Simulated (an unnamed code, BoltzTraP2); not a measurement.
# Band extrema and thermoelectric coefficients of K3OF (invented, antiperovskite type)

Aim: where do the bands of K3OF (invented, antiperovskite type) have their extrema, how heavy are electrons and holes, and what Seebeck coefficient follows?

Method: DFT PBEsol, scalar-relativistic, plane waves, PAW, in the unnamed code.

### Step 1. Starting point

Symmetry: Pm-3m, No. 221, cubic system. The conventional cell has a = 5.560 Å, b = 5.560 Å, c = 5.560 Å, α = 90.00°, β = 90.00°, γ = 90.00°. Nearest to F lie 12 K at 3.93 Å. O has 6 K at 2.78 Å nearest. K has 2 O at 2.78 Å nearest. Farther neighbours and most contacts between anions are not listed.

### Step 2. A first look on a coarse mesh

A cheap first run: it tells metal from semiconductor and sets the mesh and the occupations of what follows.

The input, input.yaml:

```yaml
crystal:
  lattice:
    - [5.56, 0.0, 0.0]
    - [0.0, 5.56, 0.0]
    - [0.0, 0.0, 5.56]
  atoms:
    - { symbol: F, position: [0.0, 0.0, 0.0] }
    - { symbol: O, position: [0.5, 0.5, 0.5] }
    - { symbol: K, position: [0.5, 0.5, 0.0] }
    - { symbol: K, position: [0.5, 0.0, 0.5] }
    - { symbol: K, position: [0.0, 0.5, 0.5] }
kpoints:
  mp_grid: { grid: [4, 4, 4] }
hamiltonian:
  xc: pbesol
scf:
  occupations: { method: gaussian, width: 0.1 }
output:
  forces: true
  stress: true
  eigenvalues: true
```

On the command line:

```sh
dft run input.yaml --threads 4 --pin off --max-ram 9216MiB --backend cpu --events-out ev --progress --plain --runs-dir out
```

Numbers of over 12 decimals in the logs are rounded to 6 here.

What it wrote:

```text
Engine: dft, x86_64-unknown-linux-gnu
Pseudopotentials: kind: paw
Pseudopotential: F, paw, valence charge 7, recommended cutoff 420 eV (normal), F.paw
Pseudopotential: O, paw, valence charge 6, recommended cutoff 420 eV (normal), O.paw
Pseudopotential: K, paw, valence charge 9, recommended cutoff 420 eV (normal), K.paw
Functional definition: PBEsol
  exchange = pbesol_x
  correlation = pbesol_c
Crystal: 5 atoms, lattice volume = 171.880 Å³
Basis set: ecut = 420 eV, 3407 PW (Γ), exchange–correlation on 80×80×80 points (8 copies of the dense FFT grid, shifted against one another)
Bands: 25, of which v1, the nominal top of the filled ones, is band 20 counted from 1 (19 counted from 0)
Symmetry: 48 space group operations
Space group: Pm-3m (ITA 221), of the structure as read, at distance tolerance 5.6e-5 Å
k-points: 10 of 64
Non-local potential: F, projectors of the file, l = 0: 2, l = 1: 2, l = 2: 1
Non-local potential: O, projectors of the file, l = 0: 2, l = 1: 2, l = 2: 1
Non-local potential: K, projectors of the file, l = 0: 3, l = 1: 2, l = 2: 2
PAW form: soft (Blöchl's): semilocal exchange-correlation on the pseudo side does not see the compensation charge
PAW frozen core: F, regenerated for the run's functional, and the local potential with it (the file was generated under x = pbe(κ = 0.804, μ = 0.219515), c = pbe(β = 0.066725))
PAW frozen core: O, regenerated for the run's functional, and the local potential with it (the file was generated under x = pbe(κ = 0.804, μ = 0.219515), c = pbe(β = 0.066725))
PAW frozen core: K, regenerated for the run's functional, and the local potential with it (the file was generated under x = pbe(κ = 0.804, μ = 0.219515), c = pbe(β = 0.066725))
PAW one-centre angular grid: F, 110 points (default); XC on 64 Gauss nodes
PAW one-centre angular grid: O, 110 points (default); XC on 64 Gauss nodes
PAW one-centre angular grid: K, 110 points (default); XC on 64 Gauss nodes
Initial density: superposition of atomic densities (neutral atoms: chi_scale 0, normalization atom), corrected by the library's trained network
Initial wavefunctions: pseudopotential atomic-orbital guess
Functional: x = pbesol(κ = 0.804, μ = 0.123457), c = pbesol(β = 0.046)
SCF iter   1: F=—  HF=-5910.944080 eV  |F-HF|=—  |Δ(HF+E_count)|=         —  Δρ=5.40e-3  dr2=3.75e-2  ethr=1.77e-3  ⟨swp⟩=6.3  Hψ=1252  notcnv=0
preconditioner: auto → Resta (q_TF=auto, 2.140 Å⁻¹)  ε∞=2.5  [insulator: Δε(μ)=0.822 eV  Ē_g=13.088 eV  σ=0.100 eV  W_gap=1.00  n_scr=26 (ndim 8)  ℏωp=16.0 eV  f_vac=0.316  D(μ)=0.00/eV (n_scr^D=0)  ε∞_Penn≈2.5]
SCF iter   2: F=—  HF=-5910.941342 eV  |F-HF|=—  |Δ(HF+E_count)|=   2.74e-3  Δρ=3.62e-3  dr2=2.36e-2  ethr=9.37e-5  ⟨swp⟩=2.0  Hψ=530  notcnv=0  defer=3
SCF iter   3: F=—  HF=-5910.937337 eV  |F-HF|=—  |Δ(HF+E_count)|=   4.00e-3  Δρ=8.24e-4  dr2=8.32e-4  ethr=5.89e-5  ⟨swp⟩=2.0  Hψ=342  notcnv=0  defer=3
SCF iter   4: F=—  HF=-5910.937652 eV  |F-HF|=—  |Δ(HF+E_count)|=   3.15e-4  Δρ=4.45e-4  dr2=2.37e-4  ethr=2.08e-6  ⟨swp⟩=2.0  Hψ=401  notcnv=0  defer=3
SCF iter   5: F=—  HF=-5910.937721 eV  |F-HF|=—  |Δ(HF+E_count)|=   6.93e-5  Δρ=1.20e-4  dr2=1.75e-5  ethr=5.93e-7  ⟨swp⟩=2.0  Hψ=411  notcnv=0  defer=3
SCF iter   6: F=—  HF=-5910.937725 eV  |F-HF|=—  |Δ(HF+E_count)|=   3.51e-6  Δρ=1.84e-5  dr2=7.69e-7  ethr=4.39e-8  ⟨swp⟩=2.0  Hψ=392  notcnv=0  defer=4
SCF iter   7: F=-5910.937729 eV  HF=-5910.937729 eV  |F-HF|=3.38e-7  |Δ(HF+E_count)|=   4.23e-6  Δρ=5.12e-6  dr2=7.52e-8  ethr=2.50e-10  ⟨swp⟩=9.6  Hψ=1335  notcnv=0
SCF 1 converged in 7 iterations: F = -5910.937729 eV  dr2 = 7.52e-8
  greatest PAW one-centre occupation: 0.986 electrons in one spin orbital (limit 2), on the K atom at site 4 (counted from 0), in its partial waves of l = 0
SCF converged after 7 iterations
Free energy (F): -5910.937729 eV
Harris-Foulkes:  -5910.937729 eV  (|F-HF|=3.38e-7)
Internal energy: -5910.937729 eV  (E = F + TS)
E sigma→0 (E₀):  -5910.937729 eV
Fermi energy:    2.287437 eV
--- Per-component energies (eV) ---
  E_band       = -438.762576
  E_kinetic    = 1135.360855
  E_local      = -3223.599665  (includes V_loc(G=0)·N_el)
  E_nonlocal   = 162.162020
  E_hartree    = 1179.567460
  E_xc         = -551.035861
  E_vxc        = -684.497133  (∫ρ·V_xc dr)
  E_paw        = -2629.474203  (= ΣΔE_a)
  E_vpaw       = -187.334983  (= ΣTr[D̂ρ^β])
  E_aug_tail   = 0.004343  (compensation charges beyond the density's cutoff)
  E_ewald      = -1984.324064
  E_core_change = 0.401386  (= ΣΔE_core)
  E_smearing   = -0.000000  (= −TS)
  E_closure    = -0.000000  (closes the sum)
  Σ components = -5910.937729   (vs F -5910.937729, Δ=0.00e0)
--- Forces (eV/Å), atoms counted from 1 ---
  atom   1  F     -0.00000000    -0.00000000     0.00000000
  atom   2  O      0.00000000    -0.00000000     0.00000000
  atom   3  K      0.00000000    -0.00000000    -0.00000000
  atom   4  K      0.00000000    -0.00000000     0.00000000
  atom   5  K      0.00000000     0.00000000     0.00000000
  max |Σ_I F_I| component: 6.79e-29 eV/Å
--- Stress (GPa, compression-positive) ---
       -3.420869       0.000000      -0.000000
        0.000000      -3.420869       0.000000
        0.000000       0.000000      -3.420869
  P = ⅓ Tr σ = -3.4209 GPa (-34.209 kbar)
--- Band table (eV; the first three rows and the last of 10) ---
  k-point 0: bands = [... 16 lower, -0.2900, 1.8318, 1.8318, 1.8318, 2.7289, 5.7010, 5.7010, 6.7835, ... 1 higher]
  k-point 1: bands = [... 16 lower, -0.2928, 1.5100, 1.8015, 1.8015, 3.2346, 5.4026, 6.0570, 6.8928, ... 1 higher]
  k-point 2: bands = [... 16 lower, -0.2958, 1.2562, 1.7717, 1.7717, 4.3061, 4.3354, 6.6158, 6.9962, ... 1 higher]
  k-point 9: bands = [... 16 lower, -0.3278, 1.1693, 1.1693, 1.1693, 5.7037, 6.2840, 6.2840, 6.2840, ... 1 higher]
```

The job ended after 0.7 s (4 threads of Intel Xeon Platinum 8488C (Sapphire Rapids), shared host; peak memory 0.48 GiB).

The column dr2 measures how far the density is from self-consistency, as an energy; F and HF (Harris–Foulkes) agree once it is small.

This step gave:

| Property | Result |
| --- | --- |
| free energy | -5910.9377 eV |
| pressure | -3.421 GPa |
| energy per atom | -1182.1875 eV |
| volume per atom | 34.38 Å³ |
| VBM k | 0, 0, 0 |
| CBM k | 0, 0, 0 |
| gap on the ground-state mesh | 0.8971 eV |
| direct gap on the ground-state mesh | 0.8971 eV |

The cell starts stretched (-3.4 GPa), and the mesh shows a gap of 0.90 eV.

### Step 3. Relaxation

Band edges move by tens of meV for each per cent of volume, so cell and ions are relaxed before anything is read from the bands.

input.yaml, the sections that differ from step 2:

```yaml
kpoints:
  mp_grid: { grid: [6, 6, 6] }
scf:
  occupations: { method: gaussian, width: 0.02 }
output:
  forces: true
  stress: true
  eigenvalues: true
  write_density: true
  write_potential: true
  elf: true
  volumetric_format: npy
relax:
  adjacent_minimum: "off"
  f_tol: 0.005
  max_steps: 80
  cell: { stress_tol: 0.05 }
# crystal, hamiltonian: as in step 2
```

What it wrote:

```text
[...]
Crystal: 5 atoms, lattice volume = 171.880 Å³
Basis set: ecut = 420 eV, 3407 PW (Γ), exchange–correlation on 80×80×80 points (8 copies of the dense FFT grid, shifted against one another)
Bands: 25, of which v1, the nominal top of the filled ones, is band 20 counted from 1 (19 counted from 0)
Symmetry: 48 space group operations
[...]
k-points: 20 of 216
[...]
SCF iter   1: F=—  HF=-5910.945379 eV  |F-HF|=—  |Δ(HF+E_count)|=         —  Δρ=5.44e-3  dr2=3.81e-2  ethr=1.77e-3  ⟨swp⟩=7.0  Hψ=2616  notcnv=0
[...]
SCF iter   7: F=-5910.938450 eV  HF=-5910.938449 eV  |F-HF|=4.12e-7  |Δ(HF+E_count)|=   4.24e-6  Δρ=5.24e-6  dr2=7.90e-8  ethr=2.50e-10  ⟨swp⟩=12.9  Hψ=3771  notcnv=0
SCF 1 converged in 7 iterations: F = -5910.938450 eV  dr2 = 7.90e-8
[...]
relax step   1: F+E_penalty+E_count = -5910.93844968 eV  Δ(F+E_penalty+E_count) = +0.000e0 eV  max|allowed force component| = 1.610e-28 eV/Å  Δτ_max = 0.0000 Å  P = -3.422 GPa  Ω = 171.880 Å³  (7 SCF iters, dr2 threshold 1.00e-7 eV, accepted)
Crystal: 5 atoms, lattice volume = 147.948 Å³
Basis set: ecut = 420 eV, 2945 PW (Γ), exchange–correlation on 80×80×80 points (8 copies of the dense FFT grid, shifted against one another)
[...]
iter 1 solved again at ethr=2.47e-3 eV; its pass at ethr=3.10e-3 eV (dr2=9.89e-1 eV) is discarded
[...]
SCF iter   9: F=-5911.392952 eV  HF=-5911.392952 eV  |F-HF|=2.79e-9  |Δ(HF+E_count)|=   7.73e-8  Δρ=3.22e-6  dr2=2.74e-8  ethr=1.25e-9  ⟨swp⟩=12.9  Hψ=3558  notcnv=0
SCF 2 converged in 9 iterations: F = -5911.392952 eV  dr2 = 2.74e-8
[...]
relax step   2: F+E_penalty+E_count = -5911.39295228 eV  Δ(F+E_penalty+E_count) = -4.545e-1 eV  max|allowed force component| = 1.858e-29 eV/Å  Δτ_max = 0.0000 Å  P = -2.159 GPa  Ω = 147.948 Å³  energy of the carried Pulay correction = +2.492e-2 eV  (9 SCF iters, dr2 threshold 5.00e-7 eV, accepted)
Crystal: 5 atoms, lattice volume = 126.347 Å³
Basis set: ecut = 420 eV, 2517 PW (Γ), exchange–correlation on 80×80×80 points (8 copies of the dense FFT grid, shifted against one another)
[...]
SCF iter   9: F=-5911.554255 eV  HF=-5911.554255 eV  |F-HF|=3.55e-9  |Δ(HF+E_count)|=   5.84e-7  Δρ=4.96e-6  dr2=4.41e-8  ethr=1.25e-9  ⟨swp⟩=12.9  Hψ=3771  notcnv=0
SCF 3 converged in 9 iterations: F = -5911.554255 eV  dr2 = 4.41e-8
relax step   3: F+E_penalty+E_count = -5911.55425510 eV  Δ(F+E_penalty+E_count) = -1.613e-1 eV  max|allowed force component| = 1.091e-28 eV/Å  Δτ_max = 0.0000 Å  P = +0.540 GPa  Ω = 126.347 Å³  energy of the carried Pulay correction = +5.085e-2 eV  (9 SCF iters, dr2 threshold 5.00e-7 eV, accepted)
[...]
relax step   4: F+E_penalty+E_count = -5911.55417522 eV  Δ(F+E_penalty+E_count) = +7.988e-5 eV  max|allowed force component| = 1.115e-29 eV/Å  Δτ_max = 0.0000 Å  P = -0.122 GPa  Ω = 130.145 Å³  energy of the carried Pulay correction = +4.602e-2 eV  (7 SCF iters, dr2 threshold 5.00e-7 eV, accepted)
[...]
relax step   5: F+E_penalty+E_count = -5911.55536081 eV  Δ(F+E_penalty+E_count) = -1.186e-3 eV  max|allowed force component| = 3.013e-29 eV/Å  Δτ_max = 0.0000 Å  P = -0.005 GPa  Ω = 129.429 Å³  energy of the carried Pulay correction = +4.692e-2 eV  (7 SCF iters, dr2 threshold 3.71e-8 eV, accepted)
[...]
relax step   6: F+E_penalty+E_count = -5911.54383719 eV  Δ(F+E_penalty+E_count) = +1.152e-2 eV  max|allowed force component| = 2.180e-29 eV/Å  Δτ_max = 0.0000 Å  P = -0.207 GPa  Ω = 129.429 Å³  stress off target by 2.07e-1 GPa  SCF on the basis re-selected at this cell (its energy is not comparable with the rows above)  (7 SCF iters)
[...]
relax step   7: F+E_penalty+E_count = -5911.54617500 eV  Δ(F+E_penalty+E_count) = -2.338e-3 eV  max|allowed force component| = 7.534e-30 eV/Å  Δτ_max = 0.0000 Å  P = +0.023 GPa  Ω = 128.172 Å³  energy of the carried Pulay correction = +1.608e-3 eV  (7 SCF iters, dr2 threshold 1.08e-7 eV, accepted)
[...]
SCF iter   7: F=-5911.544728 eV  HF=-5911.544728 eV  |F-HF|=2.64e-11  |Δ(HF+E_count)|=  1.79e-10  Δρ=1.30e-7  dr2=1.97e-11  ethr=1.00e-12  ⟨swp⟩=5.0  Hψ=1891  notcnv=0
SCF 8 converged in 7 iterations: F = -5911.544728 eV  dr2 = 1.97e-11
relax step   8: F+E_penalty+E_count = -5911.54472788 eV  Δ(F+E_penalty+E_count) = +1.447e-3 eV  max|allowed force component| = 1.357e-29 eV/Å  Δτ_max = 0.0000 Å  P = +0.005 GPa  Ω = 128.172 Å³  stress off target by 4.69e-3 GPa  SCF on the basis re-selected at this cell (its energy is not comparable with the rows above)  (7 SCF iters)
[...]
SCF converged after 7 iterations
Free energy (F): -5911.544728 eV
[...]
Internal energy: -5911.544728 eV  (E = F + TS)
E sigma→0 (E₀):  -5911.544728 eV
Fermi energy:    4.211812 eV
[...]
--- Stress (GPa, compression-positive) ---
        0.004691       0.000000       0.000000
        0.000000       0.004691      -0.000000
        0.000000      -0.000000       0.004691
  P = ⅓ Tr σ = 0.0047 GPa (0.047 kbar)
--- Band table (eV; the first three rows and the last of 20) ---
  k-point 0: bands = [... 16 lower, 0.7279, 3.7441, 3.7441, 3.7441, 4.6791, 7.5902, 7.5902, 8.6218, ... 1 higher]
  k-point 1: bands = [... 16 lower, 0.7226, 3.4643, 3.7138, 3.7138, 4.9769, 7.5788, 7.8022, 8.7152, ... 1 higher]
  k-point 2: bands = [... 16 lower, 0.7117, 2.9970, 3.6556, 3.6556, 5.6724, 7.3146, 8.3456, 8.9475, ... 1 higher]
  k-point 19: bands = [... 16 lower, 0.6772, 2.5469, 2.5469, 2.5469, 7.4853, 8.7266, 8.7266, 8.7266, ... 1 higher]
--- Relaxed structure (6 steps of the walk, 6 accepted, 2 SCFs on fresh bases) ---
  F+E_penalty+E_count = -5911.54472788 eV   max|allowed force component| = 1.357e-29 eV/Å   (the final SCF, on the basis selected at the relaxed cell)
  cell:  # Å, volume = 128.1716 Å³
    - [5.041935, 0, 0]
    - [0, 5.041935, 0]
    - [0.0, 0, 5.041935]
  atoms:
    - { symbol: F, position: [0, 0, 0] }
    - { symbol: O, position: [0.5, 0.5, 0.5] }
    - { symbol: K, position: [0.5, 0.5, 0] }
    - { symbol: K, position: [0.5, 0, 0.5] }
    - { symbol: K, position: [0, 0.5, 0.5] }
```

Wall time 9.6 s (4 threads); peak memory 0.56 GiB; 33 s of CPU time.

Relaxation path:

| step | energy less that of the first step (eV) | largest force component (eV/Å) | pressure (GPa) | volume (Å³) |
| --- | --- | --- | --- | --- |
| 1 | 0.0000 | 0.0000 | -3.42 | 171.88 |
| 2 | -0.4545 | 0.0000 | -2.16 | 147.95 |
| 3 | -0.6158 | 0.0000 | 0.54 | 126.35 |
| 4 | -0.6157 | 0.0000 | -0.12 | 130.15 |
| 5 | -0.6169 | 0.0000 | 0.00 | 129.43 |
| 6* | -0.6054 | 0.0000 | -0.21 | 129.43 |
| 7 | -0.6077 | 0.0000 | 0.02 | 128.17 |
| 8* | -0.6063 | 0.0000 | 0.00 | 128.17 |

Relaxation steps marked * repeat the geometry before them on a plane-wave basis chosen anew for their cell, so energy and pressure can jump there.

Forces are held to the 48 operations that the run works with; a distortion that breaks them can't arise in this run.

```csv
"conventional cell, symmetrised",before,after,change
a (Å),5.560,5.042,-9.3 %
b (Å),5.560,5.042,-9.3 %
c (Å),5.560,5.042,-9.3 %
volume (Å³/atom),34.38,25.63,-25.4 %
```

The relaxed structure:

```xyz
5
Lattice="5.0419 0.0000 0.0000 0.0000 5.0419 0.0000 0.0000 0.0000 5.0419" Properties=species:S:1:pos:R:3 pbc="T T T"
F     0.0000    0.0000    0.0000
O     2.5210    2.5210    2.5210
K     2.5210    2.5210    0.0000
K     2.5210    0.0000    2.5210
K     0.0000    2.5210    2.5210
```

This step gave:

| Quantity | Value |
| --- | --- |
| free energy | -5911.5447 eV |
| pressure | 0.004691 GPa |
| energy per atom | -1182.3089 eV |
| volume per atom | 25.63 Å³ |
| gap on the ground-state mesh | 0.9350 eV |
| direct gap on the ground-state mesh | 0.9350 eV |

ELF in the ac plane at fractional y = 0.500, with atoms of O and K within 0.2 Å of it. It is the smooth field of the valence electrons, not physical close to the nuclei.

Ten even steps from '_' (0.00) to '@' (0.87), each cell a mean:
```
______::##@@@@%%@@@@++______
________==%%@@@@@@**::______
..________..::--::..______..
##++..__..::------::..__--##
@@@@++..--%%@@@@%%**..::%%@@
%%@@##..==@@%%##@@##::==@@@@
##@@%%::==@@##==%%%%::==@@%%
@@@@##..==%%@@@@@@##::--@@@@
@@%%--__--**####**==....**@@
==::______........______..==
________..==####**--________
______..**@@@@@@@@%%==______
______--%%@@%%##@@@@**..____
```
Columns run along a (5.0 Å), rows up along c (5.0 Å). Atoms in or near the plane, at fractional coordinates: O at (0.50, 0.50), K at (0.50, 0.00), K at (0.00, 0.50).

Valence density in the ac plane at fractional y = 0.500, with atoms of O and K within 0.2 Å of it. It is the smooth field of the valence electrons, not physical close to the nuclei.

Ten even steps from '_' (0.0 e/Å³) to '@' (6.8 e/Å³), each cell a mean:
```
__________::++++==..________
____________::::..__________
____________________________
____________________________
::..________..::..________::
++==..____..**##--..____::++
**==..____::##@@++..____--++
==::______..--==::______..--
..________________________..
____________________________
____________....____________
__________..--==::__________
__________--++**==..________
```
Columns run along a (5.0 Å), rows up along c (5.0 Å). Atoms in or near the plane, at fractional coordinates: O at (0.50, 0.50), K at (0.50, 0.00), K at (0.00, 0.50).

Electrostatic potential energy in the ac plane at fractional y = 0.500, with atoms of O and K within 0.2 Å of it. With pseudopotentials it is smooth inside the atoms' cores, unlike the true potential.

Ten even steps from '_' (-46 eV) to '@' (8 eV), each cell a mean:
```
@@@@@@@@##==____::**%%@@@@@@
@@@@@@@@%%##====++%%@@@@@@@@
@@@@@@@@@@@@%%%%%%@@@@@@@@@@
%%%%@@@@@@@@@@@@@@@@@@@@%%%%
--++%%@@@@@@%%##@@@@@@%%##==
__::**@@@@##::..==@@@@%%==__
__..++@@@@**..__--%%@@##--__
..--##@@@@@@++--##@@@@%%++::
**##%%@@@@@@@@@@@@@@@@@@%%**
%%@@@@@@@@@@@@@@@@@@@@@@@@%%
@@@@@@@@@@%%##**##%%@@@@@@@@
@@@@@@@@%%++::..--##%%@@@@@@
@@@@@@@@##--____..++%%@@@@@@
```
Columns run along a (5.0 Å; values clipped at the 3rd and 97th percentile), rows up along c (5.0 Å). Atoms in or near the plane, at fractional coordinates: O at (0.50, 0.50), K at (0.50, 0.00), K at (0.00, 0.50).

### Step 4. Relaxation

This relaxation starts from the cell in which the run before ended, with a plane-wave basis chosen for that cell.

Changes to input.yaml since step 3:

```diff
@@ -2,5 +2,5 @@
   lattice:
-    - [5.56, 0.0, 0.0]
-    - [0.0, 5.56, 0.0]
-    - [0.0, 0.0, 5.56]
+    - [5.0419352997, 0.0, 0.0]
+    - [0.0, 5.0419352997, 0.0]
+    - [0.0, 0.0, 5.0419352997]
   atoms:
```

What it wrote:

```text
[...]
Crystal: 5 atoms, lattice volume = 128.172 Å³
Basis set: ecut = 420 eV, 2517 PW (Γ), exchange–correlation on 72×72×72 points (8 copies of the dense FFT grid, shifted against one another)
Bands: 25, of which v1, the nominal top of the filled ones, is band 20 counted from 1 (19 counted from 0)
Symmetry: 48 space group operations
[...]
k-points: 20 of 216
[...]
--- Relaxed structure (1 steps of the walk, 1 accepted, 1 SCFs on fresh bases) ---
[...]
cell:  # Å, volume = 128.1716 Å³
    - [5.0419352997, 0.0, 0.0]
    - [0.0, 5.0419352997, 0.0]
    - [0.0, 0.0, 5.0419352997]
  atoms:
    - { symbol: F, position: [0.0, 0.0, 0.0] }
    - { symbol: O, position: [0.5, 0.5, 0.5] }
    - { symbol: K, position: [0.5, 0.5, 0.0] }
    - { symbol: K, position: [0.5, 0.0, 0.5] }
    - { symbol: K, position: [0.0, 0.5, 0.5] }
[key lines of the parts left out:]
SCF converged after 7 iterations
Free energy (F): -5911.544728 eV
Fermi energy:    4.211817 eV
P = ⅓ Tr σ = 0.0047 GPa (0.047 kbar)
```

Wall time 1.8 s (4 threads); peak memory 0.5 GiB.

Little changed from the start: no atom moved by 0.005 Å and no cell edge by 0.1 %.

Numbers from this step:

* pressure: 0.004693 GPa

### Step 5. Tight relaxation

The runs that follow take small differences, which need a base closer to rest than an ordinary relaxation gives.

input.yaml, the sections that differ from step 4:

```yaml
scf:
  occupations: { method: fixed }
output:
  forces: true
  stress: true
  eigenvalues: true
relax:
  adjacent_minimum: "off"
  f_tol: 0.001
  max_steps: 60
  cell: { stress_tol: 0.01 }
# crystal, kpoints, hamiltonian: as in step 4
```

What it wrote:

```text
[...]
Crystal: 5 atoms, lattice volume = 128.172 Å³
Basis set: ecut = 420 eV, 2517 PW (Γ), exchange–correlation on 72×72×72 points (8 copies of the dense FFT grid, shifted against one another)
Bands: 25, of which v1, the nominal top of the filled ones, is band 20 counted from 1 (19 counted from 0)
Symmetry: 48 space group operations
[...]
k-points: 20 of 216
[...]
--- Relaxed structure (1 steps of the walk, 1 accepted, 1 SCFs on fresh bases) ---
[...]
cell:  # Å, volume = 128.1716 Å³
    - [5.0419352997, 0.0, 0.0]
    - [0.0, 5.0419352997, 0.0]
    - [0.0, 0.0, 5.0419352997]
  atoms:
    - { symbol: F, position: [0.0, 0.0, 0.0] }
    - { symbol: O, position: [0.5, 0.5, 0.5] }
    - { symbol: K, position: [0.5, 0.5, 0.0] }
    - { symbol: K, position: [0.5, 0.0, 0.5] }
    - { symbol: K, position: [0.0, 0.5, 0.5] }
[key lines of the parts left out:]
SCF converged after 9 iterations
Free energy (F): -5911.544728 eV
Fermi energy:    3.744081 eV
P = ⅓ Tr σ = 0.0047 GPa (0.047 kbar)
```

Wall time 1.9 s (4 threads); peak memory 0.51 GiB; 6.5 s of CPU time.

Little changed from the start: no atom moved by 0.005 Å and no cell edge by 0.1 %.

Numbers from this step:

```
pressure : 0.004686 GPa
```

(Part 1 of 3 ends here.)

[Launcher and loader lines and one remark on files are left out of these logs.]

[Logs are printed without paths, hosts, clocks, repeated set-up lines and the standing remarks that a program may print on its own settings, such as how far it seeks lower states.]

[Hosts, paths, dates, database ids (printed as entryN), source tags and the programs' standing remarks are cut or masked in the printed files.]
